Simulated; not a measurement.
# Which settings matter for the resistivity of As (R-3m)

One setting at a time: how far do λ and ρ(300 K) of As (R-3m) move? The first relaxation steps of the session are not shown, so no cell shown is the starting entry, unless a step says so.

Calculated with an electronic-structure code; DFT PBE, scalar-relativistic, plane waves, PAW.

### Step 1. The cell after earlier relaxation steps

The structure is trigonal, space group R-3m (No. 166). Conventional cell: a = 3.807 Å, b = 3.807 Å, c = 10.820 Å, α = 90.00°, β = 90.00°, γ = 120.00°. Nearest to As lie 3 As at 2.55 Å.

### Step 2. Tight relaxation

Residual forces and stress shift phonon frequencies, so the cell is relaxed again, with tight thresholds and the mesh and smearing of this input. Earlier relaxation steps are not shown.

input.yaml

```yaml
crystal:
  lattice:
    - [1.9035613042, 1.0990216314, 3.6065400814]
    - [-1.9035613042, 1.0990216314, 3.6065400814]
    - [0.0, -2.1980432628, 3.6065400814]
  atoms:
    - { symbol: As, position: [0.7736933232, 0.7736933232, 0.7736933232] }
    - { symbol: As, position: [0.2263066768, 0.2263066768, 0.2263066768] }
kpoints:
  mp_grid: { grid: [9, 9, 9] }
hamiltonian:
  xc: pbe
scf:
  occupations: { method: methfessel_paxton, width: 0.2 }
output:
  forces: true
  stress: true
  eigenvalues: true
relax:
  adjacent_minimum: "off"
  f_tol: 0.001
  max_steps: 60
  cell: { stress_tol: 0.01 }
```

On the command line:

```
dft run input.yaml --threads 4 --pin off --max-ram 10240MiB --backend cpu --events-out ev --progress --plain --runs-dir out
```

Numbers of over 12 decimals in the logs are rounded to 6 here.

Output:

```text
[the first part of the log is left out]
  E_hartree    = 1885.690154
  E_xc         = -158.043023
  E_vxc        = -157.848999  (∫ρ·V_xc dr)
  E_paw        = -3669.041333  (= ΣΔE_a)
  E_vpaw       = 466.161024  (= ΣTr[D̂ρ^β])
  E_aug_tail   = 0.000017  (compensation charges beyond the density's cutoff)
  E_ewald      = -3204.123954
  E_smearing   = 0.000732  (= −TS)
  E_closure    = 0.000000  (closes the sum)
  Σ components = -9712.281468   (vs F -9712.281468, Δ=0.00e0)
--- Forces (eV/Å), atoms counted from 1 ---
  atom   1  As     0.00000000     0.00000000    -0.00027645
  atom   2  As    -0.00000000    -0.00000000     0.00027645
  max |Σ_I F_I| component: 2.31e-18 eV/Å
--- Stress (GPa, compression-positive) ---
        0.003166      -0.000000      -0.000000
       -0.000000       0.003166      -0.000000
       -0.000000      -0.000000       0.003017
  P = ⅓ Tr σ = 0.0031 GPa (0.031 kbar)
--- Band table (eV; the first three rows and the last of 85) ---
  k-point 0: bands = ["-26.2552", "-26.2552", "-26.2169", "-26.2169", "-26.1862", "-26.1569", "-26.1569", "-26.1437", "-26.1162", "-26.1162", "-4.6587", "3.8848", "7.5454", "8.1045", "8.1045", "11.6250", "12.8034", "12.8034", "16.9607"]
  k-point 1: bands = ["-26.2542", "-26.2521", "-26.2158", "-26.2146", "-26.1856", "-26.1584", "-26.1571", "-26.1457", "-26.1188", "-26.1176", "-4.5004", "3.4121", "7.5833", "7.9835", "7.9932", "11.8699", "12.4973", "12.6862", "16.0482"]
  k-point 2: bands = ["-26.2515", "-26.2433", "-26.2127", "-26.2082", "-26.1838", "-26.1627", "-26.1578", "-26.1517", "-26.1256", "-26.1213", "-4.0310", "2.2348", "7.3268", "7.7157", "8.3373", "11.3274", "12.1117", "12.2705", "15.9741"]
  k-point 84: bands = ["-26.2460", "-26.2439", "-26.2125", "-26.2114", "-26.1829", "-26.1598", "-26.1584", "-26.1476", "-26.1288", "-26.1273", "-3.3679", "0.2664", "6.7686", "7.9844", "9.6774", "10.9923", "11.3412", "12.9285", "17.6113"]
--- Relaxed structure (4 steps of the walk, 4 accepted, 1 SCFs on fresh bases) ---
  F+E_penalty+E_count = -9712.28146768 eV   max|allowed force component| = 2.765e-4 eV/Å   (the final SCF, on the basis selected at the relaxed cell)
  cell:  # Å, volume = 45.2168 Å³
    - [1.904198, 1.099389, 3.599855]
    - [-1.904198, 1.099389, 3.599855]
    - [0, -2.198778, 3.599855]
  atoms:
    - { symbol: As, position: [0.773598, 0.773598, 0.773598] }
    - { symbol: As, position: [0.226402, 0.226402, 0.226402] }
```

Elapsed: 5.1 s, on 4 threads of Arm Neoverse V1, shared host; peak memory 0.39 GiB.

Step by step:

| step | energy less that of the first step (eV) | largest force component (eV/Å) | pressure (GPa) | volume (Å³) |
| --- | --- | --- | --- | --- |
| 1 | 0.0000 | 0.0033 | 0.00 | 45.27 |
| 2 | 0.0000 | 0.0027 | 0.00 | 45.24 |
| 3 | 0.0000 | 0.0020 | -0.01 | 45.23 |
| 4 | 0.0000 | 0.0003 | 0.00 | 45.22 |
| 5 | 0.0000 | 0.0003 | 0.00 | 45.22 |

The log counts 1 steps on a newly chosen plane-wave basis, not all of them marked here; energy and pressure can jump at such steps.

| conventional cell, symmetrised | before | after | change |
| --- | --- | --- | --- |
| a (Å) | 3.807 | 3.808 | +0.0 % |
| b (Å) | 3.807 | 3.808 | +0.0 % |
| c (Å) | 10.820 | 10.800 | -0.2 % |
| volume (Å³/atom) | 22.64 | 22.61 | -0.1 % |

Final coordinates:

```xyz
2
Lattice="1.9042 1.0994 3.5999 -1.9042 1.0994 3.5999 0.0000 -2.1988 3.5999" Properties=species:S:1:pos:R:3 pbc="T T T"
As    0.0000    0.0000    8.3545
As    0.0000    0.0000    2.4450
```

Numbers from this step:

* pressure: 0.003116 GPa
* volume per atom: 22.61 Å³
* metallic on mesh: yes
* gap on the k-mesh: 0 eV

The largest force is now 2.8e-4 eV/Å and the largest stress component 0.0032 GPa, small enough for phonons.

### Step 3. Resistivity: k mesh 12×12×12

The k mesh carries the ground state and the response; it alone departs from the middle rung (q 3×3×3, k 9×9×9, scattering 12×12×12, Methfessel–Paxton 0.2 eV or Gaussian 0.15 eV for a magnet, default cutoff).

input.yaml

```yaml
crystal:
  lattice:
    - [1.9041977426, 1.0993890793, 3.5998546498]
    - [-1.9041977426, 1.0993890793, 3.5998546498]
    - [0.0, -2.1987781586, 3.5998546498]
  atoms:
    - { symbol: As, position: [0.773598044, 0.773598044, 0.773598044] }
    - { symbol: As, position: [0.226401956, 0.226401956, 0.226401956] }
kpoints:
  mp_grid: { grid: [12, 12, 12] }
hamiltonian:
  xc: pbe
scf:
  occupations: { method: methfessel_paxton, width: 0.2 }
output:
  eigenvalues: true
phonons:
  method: dfpt
  qmesh: [3, 3, 3]
  temperatures: { t_max: 1000, t_step: 50 }
  qpath:
    path:
      - [[0.0, 0.0, 0.0], [0.5, 0.5, 0.5], [0.77115463, 0.22884537, 0.5]]
      - [[0.5, -0.22884537, 0.22884537], [0.5, 0.0, 0.0], [0.0, 0.0, 0.0], [0.36442268, -0.36442268, 0.0]]
      - [[0.63557732, 0.0, 0.36442268], [0.5, 0.0, 0.5], [0.0, 0.0, 0.0]]
    npoints: 10
  electrical_resistivity:
    mesh: [12, 12, 12]
    temperatures: [20.0, 50.0, 80.0, 100.0, 150.0, 200.0, 273.0, 300.0, 400.0, 500.0, 600.0, 800.0]
  superconductivity: { mesh: [12, 12, 12], eliashberg_equations: false }
```

Output:

```text
[...]
Crystal: 2 atoms, lattice volume = 45.217 Å³
Basis set: ecut = 420 eV, 901 PW (Γ), exchange–correlation on 60×60×60 points (8 copies of the dense FFT grid, shifted against one another)
Bands: 19, of which v1, the nominal top of the filled ones, is band 15 counted from 1 (14 counted from 0)
Symmetry: 12 space group operations
k-points: 189 of 1728
[...]
SCF iter   1: F=—  HF=-9712.273505 eV  |F-HF|=—  |Δ(HF+E_count)|=         —  Δρ=1.57e-3  dr2=1.04e-3  ethr=1.77e-3  ⟨swp⟩=5.0  Hψ=15443  notcnv=0
[...]
SCF iter  10: F=-9712.273809 eV  HF=-9712.273809 eV  |F-HF|=1.82e-12  |Δ(HF+E_count)|=  3.09e-11  S|Δr|=    0.00e0  Δρ=6.44e-8  dr2=2.19e-12  ethr=1.00e-12  ⟨swp⟩=5.1  Hψ=13776  notcnv=0
SCF 1 converged in 10 iterations: F = -9712.273809 eV  dr2 = 2.19e-12
[...]
NSCF: frozen V_eff on 189 k-points
[...]
DFPT response loops at q = (0, 0, 0) (fractional): preconditioner auto → Kerker (q_TF=auto, 2.548 Å⁻¹) (partly filled bands, converged f_vac=0.009); β = 1.00, the filter's whole step (`scf.mixing.beta` (0.50) is not read by the response loops under this deck's `scf.mixing.preconditioner`; to damp them name `kerker` or `kerker_dos`, under which they read `scf.mixing.beta`, and type it under 1.00, their step now; both keys bind the ground state too); Broyden in place of MSR1
[...]
SCF iter   1: F=—  HF=-9712.273505 eV  |F-HF|=—  |Δ(HF+E_count)|=         —  Δρ=1.57e-3  dr2=1.04e-3  ethr=1.77e-3  ⟨swp⟩=5.0  Hψ=15443  notcnv=0
[...]
SCF iter  10: F=-9712.273809 eV  HF=-9712.273809 eV  |F-HF|=1.82e-12  |Δ(HF+E_count)|=  3.09e-11  S|Δr|=    0.00e0  Δρ=6.47e-8  dr2=2.27e-12  ethr=1.00e-12  ⟨swp⟩=2.4  Hψ=7275  notcnv=0
SCF 2 converged in 10 iterations: F = -9712.273809 eV  dr2 = 2.27e-12
[...]
SCF converged after 10 iterations
Stability not checked: this state was not tested for a lower state beside it, because cold or Methfessel-Paxton smearing, or corrected tetrahedra, fill the levels in a way that the test cannot read (fill_not_monotonic; see scf.lower_state_search)
Free energy (F): -9712.273809 eV
[...]
Internal energy: -9712.274084 eV  (E = F + TS)
E sigma→0 (E₀):  -9712.273878 eV
Entropy (-TS):   0.000275 eV (0.138 meV/atom)
Fermi energy:    9.997000 eV
[...]
--- Band table (eV; the first three rows and the last of 189) ---
  k-point 0: bands = [... 11 lower, 3.8871, 7.5476, 8.1052, 8.1052, 11.6254, 12.8036, 12.8036, 16.9618]
  k-point 1: bands = [... 11 lower, 3.6149, 7.5951, 8.0038, 8.0346, 11.8138, 12.6024, 12.7424, 16.3190]
  k-point 2: bands = [... 11 lower, 2.8858, 7.4648, 7.8577, 8.1197, 11.7144, 12.3605, 12.5120, 15.7885]
  k-point 188: bands = [... 11 lower, 0.1949, 8.3592, 8.3592, 9.3630, 10.8506, 10.8506, 11.6799, 17.9169]
--- Phonons (Γ-DFPT): 2 representative perturbations + reference (Σ response iterations 9) ---
  ASR residual: 5.561e-6 → 0.000e0 eV/Å²; symmetrization residual: 3.306e-11 eV/Å²
  ASR residual per site (eV/Å²): 5.56e-6 5.56e-6
  Γ frequencies (cm⁻¹): 0.00 0.00 0.00 181.31 181.31 246.93
--- Phonons (arbitrary-q DFPT): 6 irreducible q on the 3×3×3 mesh ---
  q = [0.0000, 0.0000, 0.0000] (star 1, of the zone-centre solve; hermiticity 3.10e-13, symmetrization 3.94e-12): -0.00 0.00 0.00 181.31 181.31 246.93
  q = [0.0000, 0.0000, 0.3333] (star 6, 3 solved perturbations on 936 of 1728 k-point pairs; hermiticity 9.84e-9, symmetrization 4.08e-13): 74.77 81.90 122.55 197.31 200.44 233.97
  q = [0.0000, 0.3333, 0.3333] (star 6, 2 solved perturbations in 2664 linear systems a pass and spin channel, the states on 1728 of 1728 k-point pairs; hermiticity 9.86e-9, symmetrization 9.46e-13): 58.38 67.99 110.55 172.18 197.44 217.36
[...]
sum rule: each row above includes the acoustic sum rule's correction from the zone centre's row sums; it moved no ω² by more than (0.14 cm⁻¹)²
  mesh force constants: q→R imaginary residual 0.00e0; ASR residual 5.561e-6 → 0.000e0 eV/Å²; symmetrization residual 4.441e-15 eV/Å²
  interpolated dispersion: 73 rows × 6 modes
  density of states and harmonic sums: on the 21×21×21 q-mesh, interpolated from the force constants of a 3×3×3 supercell (no non-analytic term)
  largest difference from the sums on the solved wave vectors: F 3.25e-2 eV, S 4.21e-5 and C_V 9.72e-6 eV/K
  zero-point energy: 0.053377 eV/cell   skipped modes (ω ≤ 0): 3   left out of the sums: 5.40e-5 of the cell's modes: C_V's classical limit lies that fraction below 3 k_B per atom; for a crystal, a wire or a layer, F and S can be off by more, and a phonons.interpolated_qmesh denser along its periods is the remedy for the sampling
--- Electrical resistivity: potentials and phonons of a 3×3×3 supercell ---
  scattering by harmonic phonons alone, with no dipole-dipole term; scattering by other electrons, impurities, surfaces and spin disorder is left out, and so is spin–orbit coupling
  the resistivity is that of a variational response, whose dependence on the energy is improved iteratively
  at the Fermi level of each mesh (of a tensor a third of its trace):
           mesh   spin    states/(eV spin)  plasma energy (eV)         λ      λ_tr    ħω_log (meV)
       12×12×12                     0.0894              2.7268    0.1449    0.1445          11.715
          6×6×6                     0.0860              3.0263    0.1673    0.1775          11.976
          3×3×3                     0.1495              3.3714    0.2826    0.3241          13.054
  resistivity on the deck's mesh, µΩ·cm:
     T (K)       trace/3  mesh converged            xx            yy            zz    lowest order   relaxation time
     20.00     1.5839e-1              no     1.5583e-1     1.5583e-1     1.6352e-1       2.2858e-1         1.7255e-1
     50.00      1.6970e0              no      1.5802e0      1.5801e0      1.9307e0        1.9356e0          1.7735e0
     80.00      4.0949e0              no      3.7575e0      3.7575e0      4.7695e0        4.4279e0          4.2015e0
    100.00      5.8536e0              no      5.3532e0      5.3531e0      6.8545e0        6.2117e0          5.9617e0
    150.00      1.0243e1              no      9.3453e0      9.3452e0      1.2040e1        1.0653e1          1.0343e1
    200.00      1.4468e1              no      1.3201e1      1.3201e1      1.7002e1        1.4961e1          1.4563e1
    273.00      2.0418e1              no      1.8648e1      1.8647e1      2.3960e1        2.1076e1          2.0512e1
    300.00      2.2579e1              no      2.0628e1      2.0628e1      2.6483e1        2.3308e1          2.2674e1
    400.00      3.0490e1              no      2.7873e1      2.7873e1      3.5723e1        3.1532e1          3.0601e1
    500.00      3.8344e1              no      3.5045e1      3.5045e1      4.4944e1        3.9838e1          3.8496e1
    600.00      4.6204e1              no      4.2186e1      4.2186e1      5.4242e1        4.8399e1          4.6427e1
    800.00      6.2048e1              no      5.6450e1      5.6449e1      7.3244e1        6.6946e1          6.2511e1
  mean free path at 20 K (of a tensor a third of its trace): 4785 nm by what each carries, 3833 by the Fermi surface alone
[...]
Hall coefficient in a weak field at 50 K (a third of the trace): 2.221e-9 m³/C (as a tensor it moves by 24.6 % between the two finest meshes); by each state's relaxation time: 1.805e-9 m³/C; by a constant relaxation time: 1.643e-9 m³/C
[...]
the resistivity times a path that all electrons share, by the Fermi surface of the deck's mesh alone (a third of the trace): 6.079e-15 Ω·m²
  not converged in the mesh (λ; λ_tr; the resistivity at 20 K by 59.34 %; the resistivity at 50 K by 44.23 %; the resistivity at 80 K by 44.41 %; the resistivity at 100 K by 44.75 %; the resistivity at 150 K by 45.13 %; the resistivity at 200 K by 45.17 %; the resistivity at 273 K by 45.04 %; the resistivity at 300 K by 44.98 %; the resistivity at 400 K by 44.82 %; the resistivity at 500 K by 44.74 %; the resistivity [...]
  vibrations of 27 cells: unjudged by the run; compare a larger repeat
  the changes of the potential over all sites missed a rigid shift's by 0.00 % (the site terms' by 0.02 %)
  at the force constants' own smearing the fine mesh and the k-points of their solves give squared frequencies that differ by 1.8 % of the larger at the most, at (0.3333, 0.3333, -0.3333)
--- Superconductivity: potentials and phonons of a 3×3×3 supercell ---
  pairing by harmonic phonons, in the closed forms alone; spin fluctuations are left out, and so is spin–orbit coupling
           mesh         λ    ħω_log (meV)  μ* declared at (meV)
       12×12×12    0.1449          11.715               16.183
          6×6×6    0.1673          11.976               15.314
          3×3×3    0.2826          13.054               16.236
  λ by the species' shares of the modes' patterns: As 0.1449
  transition temperature on the deck's mesh (K), isotropic and anisotropic, restricted to the Fermi surface (FSR) and over the full bandwidth (FBW), and the last with the density of states resolved in a narrower window:
        μ*   McMillan   Allen–Dynes      iso. FSR      iso. FBW    aniso. FSR    aniso. FBW  narrow window
      0.08      0.000         0.000             -             -             -             -              -
      0.10      0.000         0.000             -             -             -             -              -
      0.12      0.000         0.000             -             -             -             -              -
      0.13      0.000         0.000             -             -             -             -              -
      0.14          -             -             -             -             -             -              -
      0.16          -             -             -             -             -             -              -
      0.20          -             -             -             -             -             -              -
  not judged without the Eliashberg equations: between neighbouring meshes, the two finest first, λ moves by 15.45 % and 68.95 %
  vibrations of 27 cells: unjudged by the run; compare a larger repeat
[...]
```

Run time: 13 min. Hardware: 4 threads; peak memory 3.5 GiB.

Numbers from this step:

```
zero point energy                                                              : 0.05338 eV/cell
share of imaginary modes in the plain interpolation between solved wavevectors : 0
highest frequency, solved or plainly interpolated                              : 256.6 cm⁻¹
Debye temperature (second moment)                                              : 291 K
resistivity at 300 K                                                           : 22.58 μΩ cm, mean of the axes
coupling constant λ                                                            : 0.1449
density of states at the Fermi level                                           : 0.08939 states/eV a spin and cell
log mean phonon energy ħω_log                                                  : 11.72 meV
transport coupling constant λ_tr                                               : 0.149, 0.149, 0.1357 (xx, yy, zz)
Drude plasma energy                                                            : 2.876, 2.876, 2.401 eV (xx, yy, zz)
resistivity times mean free path                                               : 57.14, 57.14, 68.1 × 10⁻¹⁶ Ω m² (xx, yy, zz)
second-moment phonon energy ħω₂                                                : 16.18 meV
coupling λ by branch                                                           : 0.0394, 0.0263, 0.0269, 0.0284, 0.0144, 0.00947 (branches by rank of frequency)
```

Solved on the 3×3×3 mesh alone; all other wavevectors are interpolated. Phonon branches along the path, in cm⁻¹:

| point | branch 1 | branch 2 | branch 3 | branch 4 | branch 5 | branch 6 |
| --- | --- | --- | --- | --- | --- | --- |
| Γ | 0 | 0 | 0 | 181 | 181 | 247 |
| halfway | 41 | 41 | 46 | 203 | 203 | 252 |
| T | 60 | 60 | 67 | 222 | 222 | 257 |
| halfway | 60 | 82 | 87 | 198 | 206 | 233 |
| H2 | 87 | 93 | 108 | 174 | 185 | 207 |
| jump to H0 | 87 | 93 | 108 | 174 | 185 | 207 |
| halfway | 100 | 105 | 123 | 184 | 202 | 209 |
| L | 99 | 102 | 125 | 198 | 200 | 235 |
| halfway | 55 | 64 | 100 | 194 | 206 | 231 |
| Γ | 0 | 0 | 0 | 181 | 181 | 247 |
| halfway | 57 | 84 | 118 | 189 | 215 | 215 |
| S0 | 92 | 98 | 113 | 172 | 196 | 196 |
| jump to S2 | 92 | 98 | 113 | 172 | 196 | 196 |
| halfway | 76 | 81 | 102 | 169 | 176 | 208 |
| F | 65 | 72 | 101 | 164 | 169 | 214 |
| halfway | 47 | 55 | 103 | 180 | 208 | 225 |
| Γ | 0 | 0 | 0 | 181 | 181 | 247 |

The phonon branches as a text plot (rows in cm⁻¹; labels by their first letter):

```
    251 |***********                    *
    241 |                      ***   *** **                   ***
    230 |           **       **   ***      *                **
    219 |     ******  **    *               **          ****
    208 |    *     **   **         **      ** ***   ****   ***
    198 |   *       ***   ********** *    *     ****      *   *
    187 |***         *****  **      **** ********  *     *   ****
    176 |              *****            *        *****  *  **
    166 |                                           *******
    155 |
    144 |
    134 |                        *
    123 |                 ******* *           *****
    112 |               **                   * **  *     ***
    102 |              *  *******  *        * *  ********   *
     91 |           ******       *              *****        *
     80 |           *             * *      * * *    **
     69 |       ****   *           *        * *      *******  *
     59 |     *********            * *    *  *            ***
     48 |   ***                     *      **               ** *
     37 |   *                        **   *                  *
     27 |  *                         *** * *                  * *
     16 | *                           ** **                    *
      5 |*                             ***                      *
         Γ      T      H|H     L        Γ         S|S  F        Γ
```

The Eliashberg function α²F has structure finer than the step of the table below, so its rows give means over 1 meV, whole bins alone (the curve runs from 0.126 to 32.0 meV). Peaks (meV: height): α²F 9.7: 0.0709, 13.7: 0.0752, 23.2: 0.153; α²F tr 9.7: 0.0694, 13.7: 0.079, 23.2: 0.171.

Eliashberg function α²F against phonon energy; means over each step:

| phonon energy (meV) | α²F | α²F tr |
| --- | --- | --- |
| 1 | 1.2e-4 | 8.6e-5 |
| 2 | 0.00259 | 0.00177 |
| 3 | 0.00610 | 0.00513 |
| 4 | 0.00869 | 0.00812 |
| 5 | 0.0125 | 0.0118 |
| 6 | 0.0189 | 0.0179 |
| 7 | 0.0314 | 0.0296 |
| 8 | 0.0353 | 0.0346 |
| 9 | 0.0556 | 0.0539 |
| 10 | 0.0612 | 0.0621 |
| 11 | 0.0417 | 0.0430 |
| 12 | 0.0369 | 0.0363 |
| 13 | 0.0438 | 0.0436 |
| 14 | 0.0416 | 0.0426 |
| 15 | 0.0111 | 0.0112 |
| 16 | 2.3e-4 | 2.2e-4 |
| 17 | 0 | 0 |
| 18 | 0 | 0 |
| 19 | 0 | 0 |
| 20 | 7.7e-4 | 8.0e-4 |
| 21 | 0.0751 | 0.0729 |
| 22 | 0.115 | 0.127 |
| 23 | 0.133 | 0.150 |
| 24 | 0.0916 | 0.0999 |
| 25 | 0.0510 | 0.0529 |
| 26 | 0.0431 | 0.0463 |
| 27 | 0.0329 | 0.0348 |
| 28 | 0.0245 | 0.0232 |
| 29 | 0.0242 | 0.0217 |
| 30 | 0.0230 | 0.0156 |
| 31 | 0.00914 | 0.00643 |

[end of part 1 of 5]

[Logs are printed without paths, hosts, clocks, repeated set-up lines and the standing remarks that a program may print on its own settings, such as how far it seeks lower states.]

[Hosts, paths, dates, database ids (printed as entryN), source tags and the programs' standing remarks are cut or masked in the printed files.]
